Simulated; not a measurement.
**Simulated STM of 2H-VSSe, 2 layers, AA**

What would an STM show on 2H-VSSe, 2 layers, AA at several biases?

Calculated with an electronic-structure code; plane-wave DFT, LDA, built-in PAW, in the first sound run; inputs show where later runs differ.

## (1) Set-up

The cell holds 6 atoms: 2 Se, 2 V and 2 S. Its edges and angles: a = 3.250 Å, b = 3.250 Å, c = 50.582 Å, α = 90.0°, β = 90.0°, γ = 120.0°. Vacuum lies along c.

## (2) Relaxation

The starting cell is a guess, so the in-plane lattice and the atoms are relaxed first, with the slab cut off from its images along the normal.

input.yaml reads:

```yaml
crystal:
  lattice:
    - [3.25, 0.0, 0.0]
    - [-1.625, 2.8145825623, 0.0]
    - [0.0, 0.0, 50.5821855772]
  atoms:
    - { symbol: Se, position: [0.3333333333, 0.6666666667, 0.403304044] }
    - { symbol: V, position: [0.0, 0.0, 0.4387993843], spin: 1.0 }
    - { symbol: S, position: [0.3333333333, 0.6666666667, 0.4698510457] }
    - { symbol: Se, position: [0.3333333333, 0.6666666667, 0.5301489543] }
    - { symbol: V, position: [0.0, 0.0, 0.5656442945], spin: 1.0 }
    - { symbol: S, position: [0.3333333333, 0.6666666667, 0.596695956] }
  periodic: [true, true, false]
magnetization:
  spin_polarized: true
kpoints:
  mp_grid: { grid: [10, 10, 1] }
hamiltonian:
  xc: lda
scf:
  occupations: { method: fermi_dirac, width: 0.05 }
  convergence: { dr2_threshold: 1.0e-09 }
relax:
  f_tol: 0.015
  max_steps: 90
  cell: {}
output:
  write_potential: true
  write_density: true
  volumetric_format: npy
```

Started as:

```sh
> dft run input.yaml --threads 4 --pin off --max-ram 6144MiB --backend cpu --events-out ev --progress --plain --runs-dir out
```

Numbers of over 12 decimals in the logs are rounded to 6 here.

Log:

```text
Warning: relax.cell: scf.convergence.dr2_threshold = 1e-9 eV is looser than the 1.53321375508e-10 eV advised for a relaxation that steers and ends on the stress (1e-10 eV for each atom of the cell: 6, times the square of relax.cell.stress_2d_tol = 0.05 N/m over 19.8 Å (the atoms' height at the walk's start and 5 Å past either face), 2.528e-2 GPa, over a crystal's default 0.05). What an SCF threshold leaves in a stress goes as its square root, and in the free energy as the threshold itself, and one threshold admits the most on a small cell: [figures from the program's tests cut] Set scf.convergence.dr2_threshold to 1.53321375508e-10 eV or tighter. [rest of the remark cut]
Engine: dft, x86_64-unknown-linux-gnu
Pseudopotentials: kind: paw
Pseudopotential: Se, paw, valence charge 16, recommended cutoff 420 eV (normal), Se.paw
Pseudopotential: V, paw, valence charge 13, recommended cutoff 420 eV (normal), V.paw
Pseudopotential: S, paw, valence charge 6, recommended cutoff 420 eV (normal), S.paw
Functional definition: SPW92
  exchange = slater_x
  correlation = pw_c
Crystal: 6 atoms, lattice volume = 462.695 Å³
Basis set: ecut = 420 eV, 9229 PW (Γ)
Bands: 44, of which v1, the nominal top of the filled ones, is band 35 counted from 1 (34 counted from 0)
Symmetry: 6 space group operations
Space group: P3m1 (ITA 156), of the structure as read, at distance tolerance 7.7e-5 Å
Magnetic group: BNS 156.49 (UNI 1279), of the structure as read, at distance tolerance 7.7e-5 Å
k-points: 14 of 100 (time reversal used)
Non-local potential: Se, projectors of the file, l = 0: 2, l = 1: 2, l = 2: 3, l = 3: 1
Non-local potential: V, projectors of the file, l = 0: 3, l = 1: 2, l = 2: 3, l = 3: 1
Non-local potential: S, projectors of the file, l = 0: 2, l = 1: 2, l = 2: 2
PAW form: soft (Blöchl's): semilocal exchange-correlation on the pseudo side does not see the compensation charge
PAW frozen core: Se, regenerated for the run's functional, and the local potential with it (the file was generated under x = pbe(κ = 0.804, μ = 0.219515), c = pbe(β = 0.066725))
PAW frozen core: V, regenerated for the run's functional, and the local potential with it (the file was generated under x = pbe(κ = 0.804, μ = 0.219515), c = pbe(β = 0.066725))
PAW frozen core: S, regenerated for the run's functional, and the local potential with it (the file was generated under x = pbe(κ = 0.804, μ = 0.219515), c = pbe(β = 0.066725))
PAW one-centre angular grid: Se, 590 points (default); XC on 64 Gauss nodes
PAW one-centre angular grid: V, 590 points (default); XC on 64 Gauss nodes
PAW one-centre angular grid: S, 110 points (default); XC on 64 Gauss nodes
Initial density: superposition of atomic densities (neutral atoms: chi_scale 0, normalization atom)
Starting moments: Σ|m| = 2 μB on 2 of 6 sites
Initial wavefunctions: pseudopotential atomic-orbital guess
Functional: x = slater, c = lda
SCF iter   1: F=—  HF=-18231.959521 eV  |F-HF|=—  |Δ(HF+E_count)|=         —  Δρ=1.60e-2 (↑1.60e-2 ↓1.19e-2)  dr2=4.67e0  dr2_m=7.17e-2  M=1.603 μB ∫|m|=1.953 μB  β_m=0.30  ethr=3.10e-3  ⟨swp⟩=15.5  Hψ=7589  notcnv=0
Mixer restart at iter 1: flushing history
preconditioner: auto → LDOS  [metal: Δε(μ)=0.053 eV  Ē_g=7.237 eV  σ=0.050 eV  W_gap=0.24  n_scr=32 (ndim 8)  ℏωp=10.1 eV  f_vac=0.730  D(μ)=2.52/eV (n_scr^D=14)]
spin=Collinear: LDOS preconditioning applied to the charge; magnetization (m = ρ↑ − ρ↓) channel mixes plain (no charge-response kernel on spin).
SCF iter   2: F=—  HF=-18230.489362 eV  |F-HF|=—  |Δ(HF+E_count)|=    1.47e0  Δρ=8.11e-3 (↑8.11e-3 ↓6.61e-3)  dr2=9.35e-1  dr2_m=2.64e-2  M=1.634 μB ∫|m|=1.999 μB  β_m=0.40  ethr=3.10e-3  ⟨swp⟩=2.8  Hψ=2143  notcnv=0  defer=70
SCF iter   3: F=—  HF=-18230.240936 eV  |F-HF|=—  |Δ(HF+E_count)|=   2.48e-1  Δρ=2.86e-3 (↑2.42e-3 ↓2.86e-3)  dr2=1.02e-1  dr2_m=4.94e-3  M=1.647 μB ∫|m|=2.024 μB  β_m=0.56  ethr=1.34e-3  ⟨swp⟩=3.5  Hψ=2678  notcnv=0  defer=70
SCF iter   4: F=—  HF=-18230.305152 eV  |F-HF|=—  |Δ(HF+E_count)|=         —  Δρ=2.13e-3 (↑2.13e-3 ↓1.30e-3)  dr2=3.50e-2  dr2_m=8.15e-3  M=1.578 μB ∫|m|=1.907 μB  β_m=0.56  ethr=1.46e-4  ⟨swp⟩=3.3  Hψ=2343  notcnv=0  defer=70
SCF iter   5: F=—  HF=-18230.309073 eV  |F-HF|=—  |Δ(HF+E_count)|=   3.92e-3  Δρ=5.69e-4 (↑5.69e-4 ↓4.85e-4)  dr2=9.69e-4  dr2_m=7.58e-4  M=1.607 μB ∫|m|=1.950 μB  β_m=0.65  ethr=5.00e-5  ⟨swp⟩=2.3  Hψ=1864  notcnv=0  defer=69
SCF iter   6: F=—  HF=-18230.309989 eV  |F-HF|=—  |Δ(HF+E_count)|=   9.16e-4  Δρ=2.61e-4 (↑2.61e-4 ↓2.47e-4)  dr2=4.85e-4  dr2_m=2.02e-4  M=1.615 μB ∫|m|=1.962 μB  β_m=0.81  ethr=1.38e-6  ⟨swp⟩=2.9  Hψ=2534  notcnv=0  defer=69
SCF iter   7: F=—  HF=-18230.310087 eV  |F-HF|=—  |Δ(HF+E_count)|=   9.83e-5  Δρ=7.19e-5 (↑6.55e-5 ↓7.19e-5)  dr2=1.39e-4  dr2_m=1.22e-5  M=1.615 μB ∫|m|=1.962 μB  β_m=0.79  ethr=6.93e-7  ⟨swp⟩=2.9  Hψ=1995  notcnv=0  defer=69
SCF iter   8: F=—  HF=-18230.310074 eV  |F-HF|=—  |Δ(HF+E_count)|=   1.27e-5  Δρ=4.10e-5 (↑4.10e-5 ↓2.04e-5)  dr2=4.74e-5  dr2_m=1.79e-6  M=1.615 μB ∫|m|=1.961 μB  β_m=0.78  ethr=1.99e-7  ⟨swp⟩=2.9  Hψ=1969  notcnv=0  defer=69
SCF iter   9: F=—  HF=-18230.310075 eV  |F-HF|=—  |Δ(HF+E_count)|=   2.99e-7  Δρ=1.12e-5 (↑1.04e-5 ↓1.12e-5)  dr2=2.04e-6  dr2_m=3.45e-7  M=1.615 μB ∫|m|=1.962 μB  β_m=0.77  ethr=6.77e-8  ⟨swp⟩=2.8  Hψ=1846  notcnv=0  defer=66
SCF iter  10: F=—  HF=-18231.469229 eV  |F-HF|=—  |Δ(HF+E_count)|=         —  Δρ=2.61e-2 (↑2.61e-2 ↓2.58e-2)  dr2=1.13e-2  dr2_m=2.86e0  M=-0.258 μB ∫|m|=2.229 μB  β_m=1.00  ethr=2.91e-9  ⟨swp⟩=3.2  Hψ=2327  notcnv=0  defer=66
Mixer restart at iter 10: flushing history
SCF iter  11: F=—  HF=-18230.321010 eV  |F-HF|=—  |Δ(HF+E_count)|=         —  Δρ=2.57e-3 (↑2.57e-3 ↓1.89e-3)  dr2=2.81e-2  dr2_m=2.08e-2  M=-0.144 μB ∫|m|=2.007 μB  β_m=0.77  ethr=7.14e-5  ⟨swp⟩=3.9  Hψ=2677  notcnv=0  defer=66
SCF iter  12: F=—  HF=-18230.311913 eV  |F-HF|=—  |Δ(HF+E_count)|=   9.10e-3  Δρ=8.11e-4 (↑6.28e-4 ↓8.11e-4)  dr2=7.98e-4  dr2_m=2.15e-3  M=-0.145 μB ∫|m|=1.990 μB  β_m=0.88  ethr=4.01e-5  ⟨swp⟩=3.2  Hψ=1857  notcnv=0  defer=49
SCF iter  13: F=—  HF=-18230.311429 eV  |F-HF|=—  |Δ(HF+E_count)|=   4.84e-4  Δρ=2.42e-4 (↑2.42e-4 ↓2.34e-4)  dr2=1.64e-3  dr2_m=7.40e-6  M=-0.151 μB ∫|m|=1.992 μB  β_m=0.73  ethr=1.14e-6  ⟨swp⟩=3.4  Hψ=2818  notcnv=0  defer=49
SCF iter  14: F=—  HF=-18230.311183 eV  |F-HF|=—  |Δ(HF+E_count)|=   2.45e-4  Δρ=4.84e-5 (↑4.84e-5 ↓4.80e-5)  dr2=1.95e-5  dr2_m=8.50e-6  M=-0.148 μB ∫|m|=1.983 μB  β_m=0.70  ethr=1.14e-6  ⟨swp⟩=2.9  Hψ=2599  notcnv=0  defer=49
[...]
relax step   5: F+E_penalty+E_count = -18231.39852405 eV  Δ(F+E_penalty+E_count) = -2.675e-3 eV  max|allowed force component| = 3.880e-2 eV/Å  Δτ_max = 0.0499 Å  P = +0.057 N/m  Ω = 439.376 Å³  energy of the carried Pulay correction = +1.317e-3 eV  fix = [c, alpha, beta]  reactions: c +0.000 N/m  (15 SCF iters, accepted)
[...]
relax step   6: F+E_penalty+E_count = -18231.39859590 eV  Δ(F+E_penalty+E_count) = -7.185e-5 eV  max|allowed force component| = 8.123e-3 eV/Å  Δτ_max = 0.0093 Å  P = +0.014 N/m  Ω = 439.639 Å³  energy of the carried Pulay correction = +1.302e-3 eV  fix = [c, alpha, beta]  reactions: c +0.000 N/m  (11 SCF iters, accepted)
Initial wavefunctions: pseudopotential atomic-orbital guess (no wavefunctions were taken with the density)
iter 1 solved again at ethr=7.38e-8 eV; its pass at ethr=3.10e-3 eV (dr2=5.17e-5 eV) is discarded
SCF iter   1: F=—  HF=-18231.397645 eV  |F-HF|=—  |Δ(HF+E_count)|=         —  Δρ=1.36e-5 (↑1.35e-5 ↓1.36e-5)  dr2=2.37e-6  dr2_m=2.42e-9  M=-0.033 μB ∫|m|=0.738 μB  β_m=0.65  ethr=7.38e-8  ⟨swp⟩=6.6  Hψ=13629  notcnv=0
preconditioner: auto → LDOS  [metal: Δε(μ)=0.072 eV  Ē_g=7.422 eV  σ=0.050 eV  W_gap=0.34  n_scr=26 (ndim 8)  ℏωp=10.3 eV  f_vac=0.739  D(μ)=5.76/eV (n_scr^D=24)]
spin=Collinear: LDOS preconditioning applied to the charge; magnetization (m = ρ↑ − ρ↓) channel mixes plain (no charge-response kernel on spin).
SCF iter   2: F=—  HF=-18231.397541 eV  |F-HF|=—  |Δ(HF+E_count)|=   1.04e-4  Δρ=6.84e-6 (↑6.78e-6 ↓6.84e-6)  dr2=7.90e-7  dr2_m=6.58e-10  M=-0.033 μB ∫|m|=0.738 μB  β_m=0.51  ethr=3.39e-9  ⟨swp⟩=2.6  Hψ=2489  notcnv=0
SCF iter   3: F=—  HF=-18231.397541 eV  |F-HF|=—  |Δ(HF+E_count)|=   1.20e-7  Δρ=2.36e-6 (↑2.34e-6 ↓2.36e-6)  dr2=8.80e-8  dr2_m=1.02e-10  M=-0.033 μB ∫|m|=0.738 μB  β_m=0.58  ethr=1.13e-9  ⟨swp⟩=2.0  Hψ=1583  notcnv=0
SCF iter   4: F=—  HF=-18231.397541 eV  |F-HF|=—  |Δ(HF+E_count)|=   1.47e-7  Δρ=6.63e-7 (↑6.52e-7 ↓6.63e-7)  dr2=8.97e-9  dr2_m=1.41e-10  M=-0.033 μB ∫|m|=0.738 μB  β_m=0.77  ethr=1.26e-10  ⟨swp⟩=2.5  Hψ=1971  notcnv=0
SCF iter   5: F=—  HF=-18231.397541 eV  |F-HF|=—  |Δ(HF+E_count)|=   5.73e-8  Δρ=1.56e-7 (↑1.56e-7 ↓1.23e-7)  dr2=2.54e-10  dr2_m=4.81e-11  M=-0.033 μB ∫|m|=0.738 μB  β_m=0.74  ethr=1.28e-11  ⟨swp⟩=3.2  Hψ=2330  notcnv=0
SCF iter   6: F=-18231.397541 eV  HF=-18231.397541 eV  |F-HF|=4.84e-10  |Δ(HF+E_count)|=  2.76e-10  Δρ=8.99e-8 (↑8.99e-8 ↓6.48e-8)  dr2=4.96e-10  dr2_m=2.30e-12  M=-0.033 μB ∫|m|=0.738 μB  ethr=1.00e-12  ⟨swp⟩=10.4  Hψ=9119  notcnv=0
the starting moments were not kept: 1 of 2 ended reversed and 1 kept their direction, counting a site from 0.1 of the cell's largest site moment. The largest reversed, site 4 (counted from 0, in the order of the report's site_moments_mub), started with +1.0 μB and closes at -2.7e-1 μB in its sphere. The net magnetisation is 3.2e-2 μB in size, at most 0.1 of the 2 μB that the starting moments add up to as vectors.
SCF 7 converged in 6 iterations: F = -18231.397541 eV  dr2 = 4.96e-10
relax step   7: F+E_penalty+E_count = -18231.39754095 eV  Δ(F+E_penalty+E_count) = +1.055e-3 eV  max|allowed force component| = 8.163e-3 eV/Å  Δτ_max = 0.0000 Å  P = -0.001 N/m  Ω = 439.639 Å³  fix = [c, alpha, beta]  reactions: c -0.000 N/m  stress off target by 1.44e-3 N/m on what of the cell is left free  SCF on the basis re-selected at this cell (its energy is not comparable with the rows above)  (6 SCF iters)
basis re-selected at this cell: Δ(F+E_penalty+E_count) = +1.055e-3 eV, ΔP = -0.016 N/m vs the last step (what re-selecting the basis moved, of the pressure what is left beyond the Pulay correction that the steps carried, after the strain that the cell walked since its last selection, with what the two solves' SCF thresholds leave and, on support functions, any second-order correction that the steps lacked; it is no m [...]
WARN: The output density's exchange-correlation potential varies sharply where the density is thin. Do not read a vacuum level from v_tot or v_xc, or from such a field of the output density. On a cell that repeats whose density bears no net charge and no dipole along the vacuum's axis use v_es (v_loc + v_h of the components); under efield.dipole_correction with no amplitude use v_es + v_field, which holds any externa [...]
SCF converged after 6 iterations
Magnetization: -0.0329 μB (34.9835 up, 35.0165 down)
Absolute magnetization: 0.7372 μB (∫|ρ↑−ρ↓|, with the PAW one-centre terms)
Spin contamination: 0.2145 ħ² per cell (⟨S²⟩ above its minimum at these occupations)
Per-site moments (μB) at R_I (Å): [(-0.00345855, 1.014512), (0.241528, 0.945819), (0.010089, 0.945819), (0.00464685, 1.011514), (-0.268051, 0.948609), (-0.00980057, 0.948609)]
Free energy (F): -18231.397541 eV
Harris-Foulkes:  -18231.397541 eV  (|F-HF|=4.84e-10)
Internal energy: -18231.350107 eV  (E = F + TS)
E sigma→0 (E₀):  -18231.373824 eV
Entropy (-TS):   -0.047434 eV (-7.906 meV/atom)
Fermi energy:    -5.839524 eV
--- Per-component energies (eV) ---
  E_band       = -2236.148429
  E_kinetic    = 1132.632987
  E_local      = -452096.178058  (includes V_loc(G=0)·N_el)
  E_nonlocal   = -1201.726046
  E_hartree    = 225308.453200
  E_xc         = -661.888085
  E_vxc        = -706.734749  (∫ρ·V_xc dr)
  E_paw        = -6914.600231  (= ΣΔE_a)
  E_vpaw       = 18.951269  (= ΣTr[D̂ρ^β])
  E_aug_tail   = -0.000695  (compensation charges beyond the density's cutoff)
  E_ewald      = 216196.523402
  E_core_change = 5.433419  (= ΣΔE_core)
  E_smearing   = -0.047434  (= −TS)
  E_closure    = -0.000000  (closes the sum)
  Σ components = -18231.397541   (vs F -18231.397541, Δ=0.00e0)
--- Forces (eV/Å), atoms counted from 1 ---
  atom   1  Se     0.00000000    -0.00000000    -0.00036232
  atom   2  V     -0.00000000     0.00000000     0.00087154
  atom   3  S      0.00000000    -0.00000000    -0.00243104
  atom   4  Se     0.00000000    -0.00000000    -0.00160900
  atom   5  V     -0.00000000     0.00000000     0.00800990
  atom   6  S      0.00000000    -0.00000000    -0.00539994
  max |Σ_I F_I| component: 9.21e-4 eV/Å
--- 2D stress c σ (N/m, compression-positive) ---
       -0.001441       0.000000      -0.000000
        0.000000      -0.001441      -0.000000
       -0.000000      -0.000000      -0.000000
  P = ½ c Tr σ = -0.0014 N/m
--- Band table (eV; the first three rows and the last of 28) ---
  k-point 0 ↑: bands = [... 31 lower, -6.4844, -6.3740, -6.3740, -5.4085, -5.0390, -2.9461, -2.9461, -2.8242, ... 5 higher]
  k-point 1 ↑: bands = [... 31 lower, -6.6291, -6.5294, -6.4815, -5.4321, -5.1476, -3.3188, -3.2590, -3.0675, ... 5 higher]
  k-point 2 ↑: bands = [... 31 lower, -6.8357, -6.7551, -6.6657, -5.7115, -5.5368, -4.0089, -3.8138, -3.3934, ... 5 higher]
  k-point 13 ↓: bands = [... 31 lower, -8.9145, -7.4968, -6.9617, -5.6837, -5.4576, -4.5419, -4.2826, -3.5396, ... 5 higher]
  the weakly bound empty levels are not read free of the cell's end (no_gap_told)
--- Relaxed structure (6 steps of the walk, 6 accepted, 1 SCFs on fresh bases) ---
  F+E_penalty+E_count = -18231.39754095 eV   max|allowed force component| = 8.163e-3 eV/Å   (the final SCF, on the basis selected at the relaxed cell)
  cell:  # Å, volume = 439.6390 Å³
    - [3.167991, 0.0, 0]
    - [-1.583996, 2.743561, 0]
    - [0, 0, 50.5821855772]
  atoms:
    - { symbol: Se, position: [0.333333, 0.666667, 0.406482] }
    - { symbol: V, position: [0, -3.700743415524895e-17, 0.438987] }
    - { symbol: S, position: [0.333333, 0.666667, 0.466324] }
    - { symbol: Se, position: [0.333333, 0.666667, 0.533504] }
    - { symbol: V, position: [0, -3.700743415524895e-17, 0.565794] }
    - { symbol: S, position: [0.333333, 0.666667, 0.593352] }
```

Elapsed: 2.3 min, on 4 threads of Intel Xeon Platinum 8259CL at 2.50GHz (Skylake/Cascade Lake), shared host; peak memory 1.3 GiB; 8.8 min of CPU time.

Step by step:

```tsv
step	energy less that of the first step (eV)	largest force component (eV/Å)	volume (Å³)
1	0.0000	2.7058	462.70
2	-0.9873	0.8606	456.90
3	-1.0779	0.3509	440.19
4	-1.0847	0.1493	438.06
5	-1.0873	0.0388	439.38
6	-1.0874	0.0081	439.64
7*	-1.0864	0.0082	439.64
```

Relaxation steps marked * repeat the geometry before them on a plane-wave basis chosen anew for their cell, so energy and pressure can jump there.

The run keeps the 6 symmetry operations that it works with, so distortions that break them were not tested.

```tsv
cell as run	before	after	change
a (Å)	3.250	3.168	-2.5 %
b (Å)	3.250	3.168	-2.5 %
```

The atoms that moved most (Å, along periodic axes as changes of fractional coordinates times the final cell, across vacuum about the mean position):

```tsv
atom	dx	dy	dz	length
S3	0.000	0.000	-0.178	0.178
Se4	0.000	0.000	0.170	0.170
S6	0.000	0.000	-0.169	0.169
Se1	0.000	0.000	0.161	0.161
V2	0.000	0.000	0.010	0.010
V5	0.000	0.000	0.008	0.008
```

The relaxed structure:

```xyz
6
Lattice="3.1680 0.0000 0.0000 -1.5840 2.7436 0.0000 0.0000 0.0000 50.5822" Properties=species:S:1:pos:R:3
Se    0.0000    1.8290   20.5608
V     0.0000    0.0000   22.2049
S     0.0000    1.8290   23.5877
Se    0.0000    1.8290   26.9858
V     0.0000    0.0000   28.6191
S     0.0000    1.8290   30.0130
```

Numbers from this step:

```
energy at zero smearing : -18231.3738 eV
total moment            : -0.03294 μB
site moments            : -0.003459, 0.2415, 0.01009, 0.004647, -0.2681, -0.009801 μB
```

Site moment by atom:

```tsv
atom	site moment (μB)
Se1	-0.003
V2	0.242
S3	0.010
Se4	0.005
V5	-0.268
S6	-0.010
```

The lattice constant a goes from 3.250 to 3.168 Å.

[end of part 1 of 5]

[Logs are printed without paths, hosts, clocks, repeated set-up lines and the standing remarks that a program may print on its own settings, such as how far it seeks lower states.]

[Hosts, paths, dates, database ids (printed as entryN), source tags and the programs' standing remarks are cut or masked in the printed files.]
